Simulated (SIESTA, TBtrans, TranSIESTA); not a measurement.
**4 layers of NaF(001) between Nb(100) leads: electron transport**

Wanted: T(E) and the current-voltage curve of 4 layers of NaF(001) between Nb(100) leads. The current runs along the third cell vector; the first and last atoms are layers of the leads.

Main program and level: SIESTA 5.4.2, TranSIESTA 5.4.2 and TBtrans 5.4.2; PBEsol, numerical atomic orbitals (SZP), PseudoDojo norm-conserving files converted to PSML; Green functions with half-infinite leads, in the first sound run; inputs show where later runs differ.

## 1. Set-up

The cell holds 20 atoms: 12 Nb, 4 F and 4 Na. Its edges and angles: a = 3.320 Å, b = 3.320 Å, c = 30.160 Å, α = 90.0°, β = 90.0°, γ = 90.0°. Regions: left electrode layer, 4 atoms (4 Nb); scattering region, 12 atoms (4 Nb, 4 F and 4 Na); right electrode layer, 4 atoms (4 Nb). The structure's axis is c.

Structure file:

```xyz
20
Lattice="3.3200 0.0000 0.0000 0.0000 3.3200 0.0000 0.0000 0.0000 30.1600" Properties=species:S:1:pos:R:3 pbc="T T T"
Nb    0.0000    0.0000    0.8300
Nb    1.6600    1.6600    2.4900
Nb    0.0000    0.0000    4.1500
Nb    1.6600    1.6600    5.8100
Nb    0.0000    0.0000    7.4700
Nb    1.6600    1.6600    9.1300
F     1.6600    1.6600   11.6300
Na    0.0000    0.0000   11.6300
F     0.0000    0.0000   13.9300
Na    1.6600    1.6600   13.9300
F     1.6600    1.6600   16.2300
Na    0.0000    0.0000   16.2300
F     0.0000    0.0000   18.5300
Na    1.6600    1.6600   18.5300
Nb    0.0000    0.0000   21.0300
Nb    1.6600    1.6600   22.6900
Nb    0.0000    0.0000   24.3500
Nb    1.6600    1.6600   26.0100
Nb    0.0000    0.0000   27.6700
Nb    1.6600    1.6600   29.3300
```

## 2. The electrode

First the electrode alone: a periodic run of one principal layer, saved for the self-energies. Its Fermi level is the reference for all that follows.

Input file ELEC.fdf:

```
SystemLabel ELEC
NumberOfAtoms 4
NumberOfSpecies 3
%block ChemicalSpeciesLabel
  1 41 Nb
  2 9 F
  3 11 Na
%endblock ChemicalSpeciesLabel
LatticeConstant 1.0 Ang
%block LatticeVectors
  3.320000 0.000000 0.000000
  0.000000 3.320000 0.000000
  0.000000 0.000000 6.640000
%endblock LatticeVectors
AtomicCoordinatesFormat Ang
%block AtomicCoordinatesAndAtomicSpecies
  0.000000 0.000000 0.830000 1
  1.660000 1.660000 2.490000 1
  0.000000 0.000000 4.150000 1
  1.660000 1.660000 5.810000 1
%endblock AtomicCoordinatesAndAtomicSpecies
XC.Functional GGA
XC.Authors PBEsol
PAO.BasisSize SZP
PAO.EnergyShift 0.01 Ry
PAO.SplitNorm 0.15
Mesh.Cutoff 300 Ry
ElectronicTemperature 300 K
Spin non-polarized
MaxSCFIterations 200
SCF.MustConverge true
SCF.DM.Tolerance 0.0001
SCF.H.Tolerance 0.001 eV
SCF.Mixer.Method Pulay
SCF.Mixer.Weight 0.05
SCF.Mixer.History 10
WriteMullikenPop 1
%block kgrid.MonkhorstPack
  8 0 0 0.0
  0 8 0 0.0
  0 0 14 0.0
%endblock kgrid.MonkhorstPack
Diag.ParallelOverK true
TS.HS.Save true
TS.DE.Save true
```

Run with:

```sh
$ OMP_NUM_THREADS=1 mpirun -n 4 siesta ELEC.fdf > main.lead.out
```

The program printed:

```text
[set-up: chosen lines alone; mixer, timer, moment and ruler lines and repeats of a warning are left out throughout]
                           *  WELCOME TO SIESTA  *
reinit: Reading from file ELEC.fdf
reinit: System Label: ELEC
Semicore shell(s) with  8 electrons included in the valence for Nb
Semicore shell(s) with  8 electrons included in the valence for Na
%block PAO.Basis                 # Define Basis set
# WARNING: This information might be incomplete!
Nb                    5                    # Species label, number of l-shells
 n=4   0   1                         # n, l, Nzeta
   3.051
   1.000
 n=5   0   1                         # n, l, Nzeta
   7.906
   1.000
 n=4   1   1                         # n, l, Nzeta
   3.504
   1.000
 n=5   1   1                         # n, l, Nzeta
   7.906
   1.000
 n=4   2   1                         # n, l, Nzeta
   6.130
   1.000
F                     2                    # Species label, number of l-shells
 n=2   0   1                         # n, l, Nzeta
   3.215
   1.000
 n=2   1   1 P   1                   # n, l, Nzeta, Polarization, NzetaPol
   3.921
   1.000
Na                    4                    # Species label, number of l-shells
 n=2   0   1                         # n, l, Nzeta
   2.609
   1.000
 n=3   0   1                         # n, l, Nzeta
   8.826
   1.000
 n=2   1   1                         # n, l, Nzeta
   3.003
   1.000
 n=3   1   1                         # n, l, Nzeta
   8.826
   1.000
%endblock PAO.Basis
siesta: System type = bulk
initatomlists: Number of atoms, orbitals, and projectors:      4    52    72
redata: Spin configuration                          = none
redata: Mesh Cutoff                                 =   300.0000 Ry
redata: Max. number of SCF Iter                     =      200
Total number of electrons:    52.000000
siesta: k-grid: Number of k-points = 488
Attempting to read DM from file... Failed...
InitMesh: MESH = 36 x 36 x 72 = 93312
InitMesh: Mesh cutoff (required, used) =   300.000   324.961 Ry
[...]
iscf     Eharris(eV)        E_KS(eV)     FreeEng(eV)     dDmax    Ef(eV) dHmax(eV)
   scf:    1    -6755.329717    -6770.319965    -6770.333249  0.444208 -3.149057  4.956088
   scf:    2    -6770.864811    -6770.593847    -6770.606779  0.020857 -3.227622  4.609421
   scf:    3    -6773.528779    -6772.318768    -6772.330648  0.246865 -4.253081  0.023634
   scf:    4    -6772.318865    -6772.318818    -6772.330734  0.000554 -4.253169  0.021590
   scf:    5    -6772.318747    -6772.318794    -6772.330851  0.002167 -4.270062  0.000224
   scf:    6    -6772.318794    -6772.318794    -6772.330851  0.000002 -4.270048  0.000196
SCF Convergence by DM+H criterion
max |DM_out - DM_in|         :     0.0000019903
max |H_out - H_in|      (eV) :     0.0001957617
SCF cycle converged after 6 iterations
[...]
siesta: E_KS(eV) =            -6772.3188
[...]
Max    0.000000    constrained
[...]
siesta: Final energy (eV):
siesta:  Band Struct. =   -1419.895852
siesta:       Kinetic =    1962.987893
siesta:       Hartree =     811.160846
siesta:         Edftu =       0.000000
siesta:       Eso     =       0.000000
siesta:    Ext. field =       0.000000
siesta:         Exch. =   -1302.673644
siesta:         Corr. =    -106.992502
siesta:     Bulk bias =       0.000000
siesta:   Exch.-corr. =   -1409.666145
siesta:  Ion-electron =   -3935.425903
siesta:       Ion-ion =   -4201.375485
siesta:       Ekinion =       0.000000
siesta: D3 dispersion =       0.000000
siesta:         Total =   -6772.318794
siesta:         Fermi =      -4.270048
[...]
WARNING: BASIS_ENTHALPY and BASIS_HARRIS_ENTHALPY files are deprecated. They will be removed in future releases.
[...]
Mulliken Atomic Populations:
Atom #   charge [q] valence [e]  Species
     1     0.000000   13.000000  Nb
     2    -0.000000   13.000000  Nb
     3     0.000000   13.000000  Nb
     4    -0.000000   13.000000  Nb
--------------------
 Total     0.000000
[...]
Job completed
Job completed
```

Run time: 6 s. Hardware: 4 MPI ranks of Arm Neoverse V2, shared host; peak memory 0.72 GiB.

Numbers from this step:

```yaml
free_energy: -6772.3309 eV
fermi_energy: -4.270 eV
orbitals: 52
largest_coupling_past_the_next_principal_layer: 0 eV
```

SIESTA lists orbital radii in bohr. The longest on the lead's atoms, 7.91 bohr, is 4.18 Å, so two such orbitals overlap up to 8.37 Å; the nearest atoms of layers two apart are 8.63 Å apart. The projectors of the pseudopotentials let the Hamiltonian reach a little farther than the overlap.

A principal layer may touch only the next one. The stored Hamiltonian has no element past the next layer.

## 3. The junction at zero bias

This step: PBEsol, numerical atomic orbitals (SZP), PseudoDojo norm-conserving files converted to PSML; open system by non-equilibrium Green functions (TranSIESTA 5.4.2).

The scattering region is made self-consistent with the leads attached; the density comes from a contour in the complex plane, and the charge is free to flow in or out.

Input file DEV.fdf:

```
SystemLabel DEV
NumberOfAtoms 20
NumberOfSpecies 3
%block ChemicalSpeciesLabel
  1 41 Nb
  2 9 F
  3 11 Na
%endblock ChemicalSpeciesLabel
LatticeConstant 1.0 Ang
%block LatticeVectors
  3.320000 0.000000 0.000000
  0.000000 3.320000 0.000000
  0.000000 0.000000 30.160000
%endblock LatticeVectors
AtomicCoordinatesFormat Ang
%block AtomicCoordinatesAndAtomicSpecies
  0.000000 0.000000 0.830000 1
  1.660000 1.660000 2.490000 1
  0.000000 0.000000 4.150000 1
  1.660000 1.660000 5.810000 1
  0.000000 0.000000 7.470000 1
  1.660000 1.660000 9.130000 1
  1.660000 1.660000 11.630000 2
  0.000000 0.000000 11.630000 3
  0.000000 0.000000 13.930000 2
  1.660000 1.660000 13.930000 3
  1.660000 1.660000 16.230000 2
  0.000000 0.000000 16.230000 3
  0.000000 0.000000 18.530000 2
  1.660000 1.660000 18.530000 3
  0.000000 0.000000 21.030000 1
  1.660000 1.660000 22.690000 1
  0.000000 0.000000 24.350000 1
  1.660000 1.660000 26.010000 1
  0.000000 0.000000 27.670000 1
  1.660000 1.660000 29.330000 1
%endblock AtomicCoordinatesAndAtomicSpecies
XC.Functional GGA
XC.Authors PBEsol
PAO.BasisSize SZP
PAO.EnergyShift 0.01 Ry
PAO.SplitNorm 0.15
Mesh.Cutoff 300 Ry
ElectronicTemperature 300 K
Spin non-polarized
MaxSCFIterations 200
SCF.MustConverge true
SCF.DM.Tolerance 0.002
SCF.H.Tolerance 0.03 eV
TS.SCF.DM.Tolerance 0.0001
TS.SCF.H.Tolerance 2.205e-04 Ry
SCF.Mixer.Method Pulay
SCF.Mixer.Weight 0.05
SCF.Mixer.History 10
WriteMullikenPop 1
%block kgrid.MonkhorstPack
  8 0 0 0.0
  0 8 0 0.0
  0 0 2 0.0
%endblock kgrid.MonkhorstPack
%block TS.Elecs
  Left
  Right
%endblock TS.Elecs
%block TS.Elec.Left
  HS ELEC.TSHS
  DM-init bulk
  chemical-potential Left
  semi-inf-direction -A3
  electrode-position 1
  bulk true
  Eta 0.0001 eV
  Out-of-core true
  tbt.Out-of-core false
%endblock TS.Elec.Left
%block TS.Elec.Right
  HS ELEC.TSHS
  DM-init bulk
  chemical-potential Right
  semi-inf-direction +A3
  electrode-position end -1
  bulk true
  Eta 0.0001 eV
  Out-of-core true
  tbt.Out-of-core false
%endblock TS.Elec.Right
%block TS.ChemPots
  Left
  Right
%endblock TS.ChemPots
%block TS.ChemPot.Left
  mu V/2
  contour.eq
    begin
      C-Left
      T-Left
    end
%endblock TS.ChemPot.Left
%block TS.Contour.C-Left
  part circle
  from -80.0 eV + V/2 to -10 kT + V/2
  points 40
  method g-legendre
%endblock TS.Contour.C-Left
%block TS.Contour.T-Left
  part tail
  from prev to inf
  points 10
  method g-fermi
%endblock TS.Contour.T-Left
%block TS.ChemPot.Right
  mu -V/2
  contour.eq
    begin
      C-Right
      T-Right
    end
%endblock TS.ChemPot.Right
%block TS.Contour.C-Right
  part circle
  from -80.0 eV - V/2 to -10 kT - V/2
  points 40
  method g-legendre
%endblock TS.Contour.C-Right
%block TS.Contour.T-Right
  part tail
  from prev to inf
  points 10
  method g-fermi
%endblock TS.Contour.T-Right
TS.Elecs.Neglect.Principal true
TS.Contours.Eq.Pole 2.5 eV
%block TS.Contours.nEq
  neq
%endblock TS.Contours.nEq
%block TS.Contour.nEq.neq
  part line
  from -|V|/2 - 5 kT to |V|/2 + 5 kT
  delta 0.02 eV
  method mid-rule
%endblock TS.Contour.nEq.neq
Diag.ParallelOverK true
SaveElectrostaticPotential true
DM.UseSaveDM true
SolutionMethod transiesta
TS.Voltage 0 eV
TS.SCF.dQ.Converge false
TS.Contours.nEq.Eta 0.005 eV
```

Run with:

```sh
$ OMP_NUM_THREADS=1 mpirun -n 4 siesta DEV.fdf > main.scf0.out
```

The program printed:

```text
[set-up: chosen lines alone; mixer, timer, moment and ruler lines and repeats of a warning are left out throughout]
                           *  WELCOME TO SIESTA  *
reinit: Reading from file DEV.fdf
reinit: System Label: DEV
Semicore shell(s) with  8 electrons included in the valence for Nb
Semicore shell(s) with  8 electrons included in the valence for Na
# WARNING: This information might be incomplete!
siesta: System type = bulk
initatomlists: Number of atoms, orbitals, and projectors:     20   224   300
redata: Spin configuration                          = none
redata: Mesh Cutoff                                 =   300.0000 Ry
redata: Max. number of SCF Iter                     =      200
Total number of electrons:   220.000000
siesta: k-grid: Number of k-points = 77
Electrode: Left has very few k-points in the semi-infinite direction, at least 20 is recommended.
ts: Voltage                                         =    0.0000 Volts
ts: Electronic temperature                          =  300.000000 K
ts: Solution method                                 =    BTD
ts:           >> Electrodes <<
ts: >> Left
ts:   Semi-infinite direction for electrode         = negative wrt. E3
ts:   Chemical shift                                =    0.000000 eV
ts:   Electronic temperature                        =  300.000000 K
ts:   Bulk H, S in electrode region                 =    T
ts: >> Right
ts:   Semi-infinite direction for electrode         = positive wrt. E3
ts:   Chemical shift                                =    0.000000 eV
ts:   Electronic temperature                        =  300.000000 K
ts:   Bulk H, S in electrode region                 =    T
ts:            >> Residual contour <<
ts:    Number of poles                              =   16
ts:          >> Equilibrium contour <<
 Left principal cell is perfect!
 Right principal cell is perfect!
Attempting to read DM, EDM from TSDE file... Failed...
Attempting to read DM from file... Failed...
transiesta: Initialization run using siesta
InitMesh: MESH = 36 x 36 x 320 = 414720
InitMesh: Mesh cutoff (required, used) =   300.000   311.128 Ry
[...]
iscf     Eharris(eV)        E_KS(eV)     FreeEng(eV)     dDmax    Ef(eV) dHmax(eV)
   scf:    1   -27785.861256   -27910.086489   -27910.108594  0.520046 -2.987854 75.064717
   scf:    2   -23132.418111   -26488.495287   -26488.530516  0.682182 -4.526906488.067466
   scf:    3   -27944.109296   -27950.013589   -27950.041542  0.569081 -3.217679 10.042230
   scf:    4   -27951.220846   -27951.515398   -27951.542781  0.053683 -3.354768 19.913375
   scf:    5   -27958.280425   -27956.220588   -27956.241453  0.069338 -3.578836  6.670524
   scf:    6   -27944.923126   -27953.265814   -27953.295962  0.190480 -4.009334 33.451979
   scf:    7   -27956.436475   -27955.071138   -27955.101956  0.032146 -4.116798 27.943113
   scf:    8   -27934.411611   -27946.450457   -27946.477746  0.069374 -4.245498 39.527154
   scf:    9   -27951.060966   -27949.734858   -27949.762366  0.055475 -4.356458 37.894487
   scf:   10   -27953.965153   -27951.995943   -27952.024928  0.019950 -4.385224 32.582259
   scf:   11   -27961.936941   -27958.847838   -27958.885681  0.047209 -4.417593 10.408801
   scf:   12   -27959.316526   -27959.188202   -27959.226533  0.023916 -4.456158  5.126891
   scf:   13   -27958.229649   -27958.795615   -27958.833196  0.006941 -4.448331  9.406650
   scf:   14   -27958.077115   -27959.270577   -27959.317644  0.038594 -4.466939  5.356911
   scf:   15   -27953.800997   -27957.980987   -27958.016163  0.052182 -4.454988 14.273218
   scf:   16   -27958.865815   -27959.455889   -27959.501501  0.042432 -4.483264  2.397590
   scf:   17   -27957.341781   -27958.888180   -27958.926456  0.029297 -4.468415  9.206056
   scf:   18   -27959.704098   -27959.448595   -27959.490997  0.015799 -4.480579  2.812640
   scf:   19   -27959.461048   -27959.497395   -27959.541833  0.007638 -4.485377  0.710301
   scf:   20   -27959.488403   -27959.499122   -27959.542763  0.003748 -4.484497  0.721462
   scf:   21   -27959.498771   -27959.499095   -27959.542570  0.001335 -4.482805  0.679607
   scf:   22   -27959.494159   -27959.500426   -27959.544547  0.002356 -4.486712  0.393616
   scf:   23   -27959.502162   -27959.501504   -27959.545466  0.000729 -4.486586  0.141968
   scf:   24   -27959.492013   -27959.499054   -27959.542512  0.002148 -4.488625  0.660223
[... further lines left out ...]
ts-q:   114.793    50.787     1.218    50.787     1.209  0.737E-02
ts-scf:   19   -33539.347869   -33539.279871   -33539.279871  0.001081 -4.490169  0.648561
ts-q:   114.797    50.787     1.199    50.787     1.200 -0.172E-01
ts-scf:   20   -33538.190405   -33538.746402   -33538.746402  0.002213 -4.490169  0.224299
ts-q:   114.804    50.787     1.200    50.787     1.200 -0.869E-02
ts-scf:   21   -33538.840580   -33538.791047   -33538.791047  0.000999 -4.490169  0.099257
ts-q:   114.793    50.787     1.198    50.787     1.198 -0.249E-01
ts-scf:   22   -33538.309515   -33538.556275   -33538.556275  0.001104 -4.490169  0.260415
ts-q:   114.799    50.787     1.199    50.787     1.198 -0.168E-01
ts-scf:   23   -33538.682331   -33538.616782   -33538.616782  0.000648 -4.490169  0.128799
ts-q:   114.805    50.787     1.198    50.787     1.198 -0.109E-01
ts-scf:   24   -33538.549818   -33538.581653   -33538.581653  0.000541 -4.490169  0.014228
ts-q:   114.806    50.787     1.198    50.787     1.199 -0.995E-02
ts-scf:   25   -33538.579718   -33538.580418   -33538.580418  0.000118 -4.490169  0.009339
ts-q:   114.806    50.787     1.198    50.787     1.198 -0.101E-01
ts-scf:   26   -33538.571303   -33538.575895   -33538.575895  0.000298 -4.490169  0.012461
ts-q:   114.806    50.787     1.198    50.787     1.198 -0.112E-01
ts-scf:   27   -33538.572685   -33538.574601   -33538.574601  0.000342 -4.490169  0.005389
ts-q:   114.806    50.787     1.198    50.787     1.198 -0.114E-01
ts-scf:   28   -33538.592479   -33538.583623   -33538.583623  0.000203 -4.490169  0.009705
ts-q:   114.806    50.787     1.198    50.787     1.198 -0.116E-01
ts-scf:   29   -33538.564616   -33538.574161   -33538.574161  0.000138 -4.490169  0.005951
ts-q:   114.807    50.787     1.197    50.787     1.198 -0.116E-01
ts-scf:   30   -33538.570118   -33538.572132   -33538.572132  0.000038 -4.490169  0.002929
SCF Convergence by DM+H criterion
max |DM_out - DM_in|         :     0.0000380582
max |H_out - H_in|      (eV) :     0.0029293052
     Q(TS) - Q(dev)          :    -0.0115508898
SCF cycle converged after 30 iterations
[...]
siesta: E_KS(eV) =           -27959.0482
[...]
Max    1.278201    constrained
[...]
Max    1.278201    constrained
[...]
transiesta: Charge distribution, target =    220.00000
Total charge                  [Q]  :    219.98845
Device                        [D]  :    114.80652
Left                          [E1] :    50.78691
Left                 / device [C1] :     1.19747
Right                         [E2] :    50.78691
Right                / device [C2] :     1.19755
Other                         [O]  :      1.21309
Excess charge                [dQ]  : -1.15509E-02
[...]
siesta: Final energy (eV):
siesta:  Band Struct. =   -5970.396121
siesta:       Kinetic =   10717.985031
siesta:       Hartree =    6514.706999
siesta:         Edftu =       0.000000
siesta:       Eso     =       0.000000
siesta:    Ext. field =       0.000000
siesta:         Exch. =   -5158.464922
siesta:         Corr. =    -402.572134
siesta:     Bulk bias =       0.000000
siesta:   Exch.-corr. =   -5561.037055
siesta:  Ion-electron =  -24871.230667
siesta:       Ion-ion =  -14759.472545
siesta:       Ekinion =       0.000000
siesta: D3 dispersion =       0.000000
siesta:         Total =  -27959.048237
ts:         E-dN  =       0.000000
ts:     Band Stru =   -3113.588323
ts:       Kinetic =    6808.431201
ts:      Ion-elec =  -26541.200732
ts:         Total =  -33538.572132
siesta:         Fermi =      -4.490169
siesta: Atomic forces (eV/Ang):
siesta:      1   -0.000000   -0.000000   -0.008718
siesta:      2    0.000000    0.000000   -0.172785
siesta:      3   -0.000000    0.000000   -0.108436
siesta:      4    0.000000    0.000000    1.097635
siesta:      5   -0.000000   -0.000000    0.417117
siesta:      6    0.000000   -0.000000   -1.278201
siesta:      7    0.000000    0.000000   -0.286181
siesta:      8   -0.000000    0.000000   -0.445883
siesta:      9    0.000000   -0.000000    0.043420
siesta:     10   -0.000000    0.000000    0.062424
siesta:     11    0.000000   -0.000000   -0.043783
siesta:     12   -0.000000    0.000000   -0.061472
siesta:     13    0.000000    0.000000    0.285728
siesta:     14   -0.000000    0.000000    0.446399
siesta:     15    0.000000   -0.000000    1.277360
siesta:     16   -0.000000   -0.000000   -0.416016
siesta:     17    0.000000    0.000000   -1.097297
siesta:     18   -0.000000    0.000000    0.107760
siesta:     19    0.000000    0.000000    0.172477
siesta:     20   -0.000000   -0.000000    0.008450
siesta: ----------------------------------------
siesta:    Tot   -0.000000   -0.000000   -0.000000
[...]
WARNING: BASIS_ENTHALPY and BASIS_HARRIS_ENTHALPY files are deprecated. They will be removed in future releases.
[...]
Mulliken Atomic Populations:
Atom #   charge [q] valence [e]  Species
     1     0.000065   12.999935  Nb
     2     0.001928   12.998072  Nb
     3     0.008656   12.991344  Nb
     4    -0.002839   13.002839  Nb
     5     0.072401   12.927599  Nb
     6    -0.113605   13.113605  Nb
     7    -0.295584    7.295584  F
     8     0.370074    8.629926  Na
     9    -0.344206    7.344206  F
    10     0.308922    8.691078  Na
    11    -0.344206    7.344206  F
    12     0.308922    8.691078  Na
    13    -0.295589    7.295589  F
    14     0.370076    8.629924  Na
    15    -0.113605   13.113605  Nb
    16     0.072371   12.927629  Nb
    17    -0.002860   13.002860  Nb
    18     0.008638   12.991362  Nb
    19     0.001928   12.998072  Nb
    20     0.000065   12.999935  Nb
--------------------
 Total     0.011551
[...]
Job completed
Job completed
```

The job ended after 2.3 min (4 MPI ranks; peak memory 1 GiB).

Numbers from this step:

```
orbitals                         : 224
excess charge of the open region : -0.0116 e
```

The open region is not held to a fixed charge; it ends 0.012 electron under neutrality, which is small. The largest force on an atom between the electrode layers and over 3 Å from them is 1.3 eV/Å, so this geometry lies well off its minimum at this level.

(Part 1 of 4 ends here.)

[Logs are printed without paths, hosts, clocks, repeated set-up lines and the standing remarks that a program may print on its own settings, such as how far it seeks lower states.]

[Hosts, paths, dates, database ids (printed as entryN), source tags and the programs' standing remarks are cut or masked in the printed files.]

[The hand estimate by Mott's formula is printed only where it lies within 25 % of the full integral.]
